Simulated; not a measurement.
# Photoemission of amorphous Ta2O5, part 3 of 7

How wide do site differences make the core lines of amorphous Ta2O5? Spin–orbit coupling is left out of the bands throughout.

DFT, PBEsol, plane-wave PAW, scalar-relativistic; PAW set soft_1.

So far, gap on the k-mesh (eV): step 3 (dynamics at 3500 K) 1.04.

## 4. Dynamics at 1925 K

A short run with the thermostat set to 1925 K, starting from rest and too brief to equilibrate, lets it settle further; the cutoff and mesh are cut down, since only a plausible structure is wanted.

The input, input.yaml:

```yaml
crystal:
  lattice:
    - [7.4148190106, 0.0, 0.0]
    - [0.0, 7.4148190106, 0.0]
    - [0.0, 0.0, 7.4148190106]
  atoms:
    - { symbol: Ta, position: [0.8271865571, 0.9447204696, 0.3454856382], spin: 0.6 }
    - { symbol: Ta, position: [0.2290924517, -0.0751129324, 0.4337102058], spin: -0.6 }
    - { symbol: Ta, position: [0.4395675393, 1.0842185438, 0.8871718246], spin: 0.6 }
    - { symbol: Ta, position: [0.7518544055, 0.2867396633, 0.073006925], spin: -0.6 }
    - { symbol: Ta, position: [0.3310045083, 0.4786674538, 0.7021741997], spin: 0.6 }
    - { symbol: Ta, position: [1.2769507795, 0.7594816313, -0.0351058548], spin: -0.6 }
    - { symbol: Ta, position: [0.3699987407, 0.412640227, 0.3023738443], spin: 0.6 }
    - { symbol: Ta, position: [0.9319587685, 0.3778943161, 0.4750164666], spin: -0.6 }
    - { symbol: O, position: [0.5890318186, 0.9020055536, 0.411400111] }
    - { symbol: O, position: [0.6576013933, 0.1456071431, -0.1846321974] }
    - { symbol: O, position: [0.8722985724, 0.0361303907, 0.1232884838] }
    - { symbol: O, position: [0.7530215367, 1.2212777248, 0.3303023997] }
    - { symbol: O, position: [1.18354e-05, 1.0347060823, 0.5276526204] }
    - { symbol: O, position: [0.2076542853, 0.4977570504, 0.1359114911] }
    - { symbol: O, position: [0.2495201363, 0.6174148183, 0.4946623597] }
    - { symbol: O, position: [0.1402340308, 0.6747718712, 0.7783219798] }
    - { symbol: O, position: [1.1898784922, 0.3600148243, 0.5102604658] }
    - { symbol: O, position: [0.8377340494, 0.3961583334, 0.685888034] }
    - { symbol: O, position: [0.2731848433, 0.2522336823, -0.1744428746] }
    - { symbol: O, position: [0.3160712387, 0.1047898594, 0.3028974956] }
    - { symbol: O, position: [0.3436325309, 0.9132316366, 0.7364781788] }
    - { symbol: O, position: [0.8563930793, 0.4846246931, 0.1717032409] }
    - { symbol: O, position: [0.1329783393, 0.8398763769, 0.1977334549] }
    - { symbol: O, position: [0.4410760086, 0.9186335098, 0.0923713876] }
    - { symbol: O, position: [0.4715353919, 0.5940360008, 0.8875728456] }
    - { symbol: O, position: [0.5278229434, 0.320749924, 0.1332953876] }
    - { symbol: O, position: [0.9294234283, 0.6712143177, 0.4415706189] }
    - { symbol: O, position: [0.5160978718, 0.3675769026, 0.5125233012] }
magnetization:
  spin_polarized: true
kpoints:
  mp_grid: { grid: [1, 1, 1] }
scf:
  occupations: { method: fermi_dirac, width: 0.1 }
  n_extra_bands: 20
hamiltonian:
  xc: pbesol
  pseudopotentials: { kind: paw, paw: { folder: soft_1 }, xc_functional: pbe }
output:
  forces: true
basis:
  ecutwfc: 320
md:
  timestep: 1.5
  n_steps: 396
  ensemble: nvt_langevin
  temperature: 1925
  seed: 0
```

Started as:

```bash
$ dft run input.yaml --threads 8 --pin off --max-ram 23552MiB --backend cpu --events-out ev --progress --plain --runs-dir out
```

Numbers of over 12 decimals in the logs are rounded to 6 here.

Log:

```text
[...]
Crystal: 28 atoms, lattice volume = 407.663 Å³
Basis set: ecut = 320 eV, 5257 PW (Γ), exchange–correlation on 90×90×90 points (8 copies of the dense FFT grid, shifted against one another)
Bands: 132, of which v1, the nominal top of the filled ones, is band 112 counted from 1 (111 counted from 0)
Symmetry: 1 space group operations
k-points: 1
[...]
Starting moments: Σ|m| = 4.8 μB on 8 of 28 sites
[...]
SCF iter   1: F=—  HF=-89684.324903 eV  |F-HF|=—  |Δ(HF+E_count)|=         —  Δρ=3.35e-2 (↑3.28e-2 ↓3.35e-2)  dr2=1.67e1  dr2_m=2.62e-1  M=0.000 μB ∫|m|=1.386 μB  β_m=0.30  ethr=3.10e-3  ⟨swp⟩=6.0  Hψ=911  notcnv=0
[...]
SCF iter  17: F=-89680.553932 eV  HF=-89680.553932 eV  |F-HF|=2.71e-9  |Δ(HF+E_count)|=   4.07e-9  Δρ=6.29e-7 (↑6.10e-7 ↓6.29e-7)  dr2=8.00e-9  dr2_m=1.61e-10  M=-0.000 μB ∫|m|=0.000 μB  ethr=1.25e-11  ⟨swp⟩=2.0  Hψ=824  notcnv=0
[...]
SCF 1 converged in 17 iterations: F = -89680.553932 eV  dr2 = 8.00e-9
[...]
md step     0: t =     0.00 fs  T =     0.0 K  F+E_penalty+E_count = -89680.55393186 eV  E_kin = 0.000000 eV  (17 SCF iters)
[...]
SCF iter  10: F=-89680.704282 eV  HF=-89680.704282 eV  |F-HF|=6.18e-9  |Δ(HF+E_count)|=   1.29e-8  Δρ=6.94e-7 (↑6.94e-7 ↓6.93e-7)  dr2=1.52e-8  dr2_m=1.61e-13  M=0.000 μB ∫|m|=0.000 μB  ethr=1.11e-11  ⟨swp⟩=2.0  Hψ=848  notcnv=0
[...]
SCF 2 converged in 10 iterations: F = -89680.704282 eV  dr2 = 1.52e-8
md step     1: t =     1.50 fs  T =   103.9 K  F+E_penalty+E_count = -89680.70428198 eV  E_kin = 0.376147 eV  (10 SCF iters)
[...]
SCF iter  12: F=-89681.124747 eV  HF=-89681.124747 eV  |F-HF|=3.20e-10  |Δ(HF+E_count)|=   3.65e-9  Δρ=3.62e-7 (↑3.62e-7 ↓3.62e-7)  dr2=4.24e-9  dr2_m=2.71e-14  M=0.000 μB ∫|m|=0.000 μB  ethr=1.25e-11  ⟨swp⟩=2.0  Hψ=824  notcnv=0
[...]
SCF 3 converged in 12 iterations: F = -89681.124747 eV  dr2 = 4.24e-9
md step     2: t =     3.00 fs  T =   279.1 K  F+E_penalty+E_count = -89681.12474698 eV  E_kin = 1.010098 eV  (12 SCF iters)
[... from here on, the SCF cycles and remarks between the steps are left out ...]
md step     3: t =     4.50 fs  T =   557.6 K  F+E_penalty+E_count = -89681.75513821 eV  E_kin = 2.018219 eV  (12 SCF iters)
md step     4: t =     6.00 fs  T =   755.6 K  F+E_penalty+E_count = -89682.50388012 eV  E_kin = 2.734835 eV  (12 SCF iters)
md step     5: t =     7.50 fs  T =   987.0 K  F+E_penalty+E_count = -89683.31191137 eV  E_kin = 3.572202 eV  (10 SCF iters)
md step     6: t =     9.00 fs  T =  1299.2 K  F+E_penalty+E_count = -89684.12773328 eV  E_kin = 4.702189 eV  (10 SCF iters)
md step     7: t =    10.50 fs  T =  1523.9 K  F+E_penalty+E_count = -89684.85677214 eV  E_kin = 5.515355 eV  (9 SCF iters)
md step     8: t =    12.00 fs  T =  1744.6 K  F+E_penalty+E_count = -89685.46556666 eV  E_kin = 6.314208 eV  (10 SCF iters)
md step     9: t =    13.50 fs  T =  1946.9 K  F+E_penalty+E_count = -89685.93878380 eV  E_kin = 7.046253 eV  (10 SCF iters)
md step    10: t =    15.00 fs  T =  2046.5 K  F+E_penalty+E_count = -89686.23416511 eV  E_kin = 7.406823 eV  (13 SCF iters)
md step    11: t =    16.50 fs  T =  2025.8 K  F+E_penalty+E_count = -89686.35051073 eV  E_kin = 7.331909 eV  (11 SCF iters)
md step    12: t =    18.00 fs  T =  2072.6 K  F+E_penalty+E_count = -89686.31525752 eV  E_kin = 7.501478 eV  (10 SCF iters)
md step    13: t =    19.50 fs  T =  2061.9 K  F+E_penalty+E_count = -89686.14022195 eV  E_kin = 7.462597 eV  (10 SCF iters)
md step    14: t =    21.00 fs  T =  2045.6 K  F+E_penalty+E_count = -89685.88008666 eV  E_kin = 7.403538 eV  (10 SCF iters)
md step    15: t =    22.50 fs  T =  1976.3 K  F+E_penalty+E_count = -89685.58553824 eV  E_kin = 7.152840 eV  (10 SCF iters)
md step    16: t =    24.00 fs  T =  1836.5 K  F+E_penalty+E_count = -89685.30721197 eV  E_kin = 6.646703 eV  (10 SCF iters)
md step    17: t =    25.50 fs  T =  1738.8 K  F+E_penalty+E_count = -89685.11518829 eV  E_kin = 6.293365 eV  (10 SCF iters)
md step    18: t =    27.00 fs  T =  1721.6 K  F+E_penalty+E_count = -89685.03427272 eV  E_kin = 6.231088 eV  (10 SCF iters)
md step    19: t =    28.50 fs  T =  1796.2 K  F+E_penalty+E_count = -89685.04170097 eV  E_kin = 6.501017 eV  (9 SCF iters)
md step    20: t =    30.00 fs  T =  1871.8 K  F+E_penalty+E_count = -89685.11916766 eV  E_kin = 6.774745 eV  (13 SCF iters)
md step    21: t =    31.50 fs  T =  1997.8 K  F+E_penalty+E_count = -89685.32542063 eV  E_kin = 7.230536 eV  (9 SCF iters)
md step    22: t =    33.00 fs  T =  2034.6 K  F+E_penalty+E_count = -89685.64399739 eV  E_kin = 7.363686 eV  (9 SCF iters)
md step    23: t =    34.50 fs  T =  2133.1 K  F+E_penalty+E_count = -89685.97152445 eV  E_kin = 7.720127 eV  (9 SCF iters)
md step    24: t =    36.00 fs  T =  2024.1 K  F+E_penalty+E_count = -89686.29556496 eV  E_kin = 7.325723 eV  (9 SCF iters)
md step    25: t =    37.50 fs  T =  2102.0 K  F+E_penalty+E_count = -89686.62792339 eV  E_kin = 7.607764 eV  (9 SCF iters)
md step    26: t =    39.00 fs  T =  2241.6 K  F+E_penalty+E_count = -89686.93400398 eV  E_kin = 8.112820 eV  (9 SCF iters)
md step    27: t =    40.50 fs  T =  2260.3 K  F+E_penalty+E_count = -89687.16813388 eV  E_kin = 8.180824 eV  (9 SCF iters)
md step    28: t =    42.00 fs  T =  2161.6 K  F+E_penalty+E_count = -89687.30469485 eV  E_kin = 7.823608 eV  (9 SCF iters)
md step    29: t =    43.50 fs  T =  2140.8 K  F+E_penalty+E_count = -89687.38324950 eV  E_kin = 7.748311 eV  (9 SCF iters)
md step    30: t =    45.00 fs  T =  2189.4 K  F+E_penalty+E_count = -89687.44850137 eV  E_kin = 7.923908 eV  (12 SCF iters)
md step    31: t =    46.50 fs  T =  2313.8 K  F+E_penalty+E_count = -89687.51906202 eV  E_kin = 8.374359 eV  (9 SCF iters)
md step    32: t =    48.00 fs  T =  2275.9 K  F+E_penalty+E_count = -89687.57285163 eV  E_kin = 8.237069 eV  (9 SCF iters)
md step    33: t =    49.50 fs  T =  2287.5 K  F+E_penalty+E_count = -89687.57849113 eV  E_kin = 8.278930 eV  (9 SCF iters)
SCF iter   1: F=—  HF=-89687.562954 eV  |F-HF|=—  |Δ(HF+E_count)|=         —  Δρ=2.57e-4 (↑2.57e-4 ↓2.55e-4)  dr2=6.29e-4  dr2_m=2.64e-6  M=0.000 μB ∫|m|=0.001 μB  β_m=0.65  ethr=2.39e-6  ⟨swp⟩=3.0  Hψ=776  notcnv=0  defer=10
[...]
SCF iter   9: F=-89687.563080 eV  HF=-89687.563080 eV  |F-HF|=6.11e-9  |Δ(HF+E_count)|=   3.67e-9  Δρ=6.51e-7 (↑6.51e-7 ↓6.51e-7)  dr2=1.28e-8  dr2_m=1.41e-13  M=0.000 μB ∫|m|=0.000 μB  ethr=1.25e-11  ⟨swp⟩=2.0  Hψ=782  notcnv=0
[...]
SCF 35 converged in 9 iterations: F = -89687.563080 eV  dr2 = 1.28e-8
[...]
md step    34: t =    51.00 fs  T =  2392.5 K  F+E_penalty+E_count = -89687.56307959 eV  E_kin = 8.659213 eV  (9 SCF iters)
SCF iter   1: F=—  HF=-89687.493958 eV  |F-HF|=—  |Δ(HF+E_count)|=         —  Δρ=2.68e-4 (↑2.68e-4 ↓2.67e-4)  dr2=7.44e-4  dr2_m=1.31e-6  M=0.000 μB ∫|m|=0.001 μB  β_m=0.65  ethr=2.81e-6  ⟨swp⟩=4.0  Hψ=774  notcnv=0  defer=10
[...]
SCF iter   4: F=—  HF=-89687.494037 eV  |F-HF
```

It took 10 min on 8 threads of Arm Neoverse V1, shared host; peak memory 0.59 GiB; 70 min of CPU time.

The trajectory, sampled:

| time (fs) | T (K) | potential (meV/atom) |
| --- | --- | --- |
| 0.0 | 0 | 0.0 |
| 39.0 | 2242 | -227.9 |
| 79.5 | 2159 | -236.4 |
| 118.5 | 2465 | -271.6 |
| 159.0 | 1909 | -194.4 |
| 198.0 | 2137 | -178.7 |
| 237.0 | 1802 | -118.0 |
| 277.5 | 1543 | -97.6 |
| 316.5 | 2038 | -237.2 |
| 357.0 | 1997 | -245.7 |
| 396.0 | 2256 | -258.1 |
| 435.0 | 1753 | -206.9 |
| 475.5 | 2346 | -259.4 |
| 514.5 | 1756 | -264.8 |
| 555.0 | 2176 | -336.4 |
| 594.0 | 1540 | -274.9 |

Mean square displacement at the end: Ta 0.65 Å², O 1.3 Å².

Positions (Å) and forces (eV/Å) at 594.0 fs:

```xyz
28
Lattice="7.415 0.000 0.000 0.000 7.415 0.000 0.000 0.000 7.415" Properties=species:S:1:pos:R:3:forces:R:3 pbc="T T T"
Ta    5.740    7.368    2.329    2.496   -0.053   -4.215
Ta    1.662   -0.073    2.805   -0.646   -1.727    3.725
Ta    3.260    8.704    5.845   -5.413    1.440    3.049
Ta    6.372    1.964   -0.053   -0.722    1.061    2.830
Ta    2.527    4.489    4.735    0.204   -1.077    1.299
Ta   10.427    5.337    0.053   -1.977    0.506   -1.624
Ta    3.317    2.447    2.097    1.787   -0.603   -1.170
Ta    6.651    3.926    2.861   -0.369   -0.503   -0.907
O     3.863    7.698    2.376   -0.343    0.625    1.886
O     5.061    1.978   -1.512    3.675   -0.631   -1.286
O     6.915    0.173    0.699   -2.448    1.946   -0.118
O     6.080    9.486    2.355   -0.766   -1.301    0.547
O    -0.182    7.016    3.333    1.169    0.412    2.481
O     3.446    4.302    1.582    0.116   -3.254    1.273
O     2.679    6.101    3.999    0.514   -0.599   -0.431
O     1.519    4.827    6.369    1.252    0.237    0.282
O     8.326    3.897    3.832   -0.513    0.536   -0.591
O     5.411    3.948    4.089    0.689    0.510   -0.520
O     1.730    1.911   -0.486    2.560    0.374   -2.403
O     1.738    1.418    1.817    0.427    4.452   -0.552
O     1.969    8.292    4.592    0.096   -0.848   -1.388
O     6.948    3.574    0.745   -0.555   -1.610   -1.689
O     1.896    6.152    1.495   -0.591   -1.090   -1.597
O     3.299    7.009   -0.780    1.077    0.569    0.668
O     4.082    4.641    6.123   -0.969   -0.924   -0.706
O     4.443    1.926    0.562   -0.344    0.489    1.812
O     5.827    5.486    1.968   -0.914    1.377    0.452
O     3.249    2.786    4.041    0.507   -0.314   -1.108
```

From the last frames. The pair distribution g(r) by r; read off at these points:

| r (Å) | O–O | O–Ta | Ta–Ta |
| --- | --- | --- | --- |
| 0.03 | 0 | 0 | 0 |
| 0.16 | 0 | 0 | 0 |
| 0.29 | 0 | 0 | 0 |
| 0.42 | 0 | 0 | 0 |
| 0.62 | 0 | 0 | 0 |
| 0.75 | 0 | 0 | 0 |
| 0.88 | 0 | 0 | 0 |
| 1.01 | 0 | 0 | 0 |
| 1.14 | 0 | 0 | 0 |
| 1.27 | 0 | 0 | 0 |
| 1.39 | 0 | 0 | 0 |
| 1.52 | 0 | 0 | 0 |
| 1.72 | 0 | 0.661 | 0 |
| 1.85 | 0 | 5.14 | 0 |
| 1.98 | 0 | 7.78 | 0 |
| 2.11 | 0 | 0.351 | 0 |
| 2.24 | 0.374 | 0.780 | 0 |
| 2.37 | 1.50 | 0.0697 | 0 |
| 2.50 | 1.70 | 0.689 | 0 |
| 2.69 | 2.20 | 0 | 0 |
| 2.82 | 1.69 | 0.588 | 0.245 |
| 2.89 | 3.07 | 0 | 1.64 |
| 2.95 | 1.65 | 0.448 | 0 |
| 3.02 | 2.09 | 0.429 | 0 |
| 3.08 | 1.22 | 0.288 | 1.65 |
| 3.21 | 0.636 | 0.682 | 1.51 |
| 3.34 | 1.37 | 0.385 | 1.05 |
| 3.47 | 1.19 | 1.01 | 2.92 |
| 3.67 | 0.791 | 0.669 | 2.33 |
| 3.80 | 0.846 | 1.38 | 1.08 |
| 3.93 | 0.568 | 1.50 | 0.887 |
| 4.05 | 1.10 | 1.31 | 0.475 |
| 4.18 | 0.660 | 1.78 | 1.56 |
| 4.31 | 0.537 | 1.87 | 0 |
| 4.44 | 1.11 | 1.09 | 1.88 |
| 4.57 | 1.08 | 0.971 | 0.467 |
| 4.77 | 0.989 | 0.721 | 0.945 |
| 4.83 | 1.59 | 0.686 | 1.76 |
| 4.90 | 0.834 | 0.830 | 2.44 |
| 5.03 | 1.04 | 0.881 | 0.618 |
| 5.16 | 0.811 | 0.543 | 0.220 |

Beyond half the shortest lattice vector, 3.7 Å, g(r) counts periodic images.

This step gave:

| Property | Result |
| --- | --- |
| free energy | -89688.2518 eV |
| energy at zero smearing | -89688.2517 eV |
| Fermi energy | 7.860 eV |
| gap by band count | 2.041 eV |

The starting moments have collapsed: the run ends non-magnetic.

(Part 3 of 7 ends here.)

[Logs are printed without paths, hosts, clocks, repeated set-up lines and the standing remarks that a program may print on its own settings, such as how far it seeks lower states.]

[Hosts, paths, dates, database ids (printed as entryN), source tags and the programs' standing remarks are cut or masked in the printed files.]

[Maps of the electrostatic potential energy from the program leave out the sawtooth potential of an applied field or a dipole correction, so their vacuum need not be flat; work functions include it.]
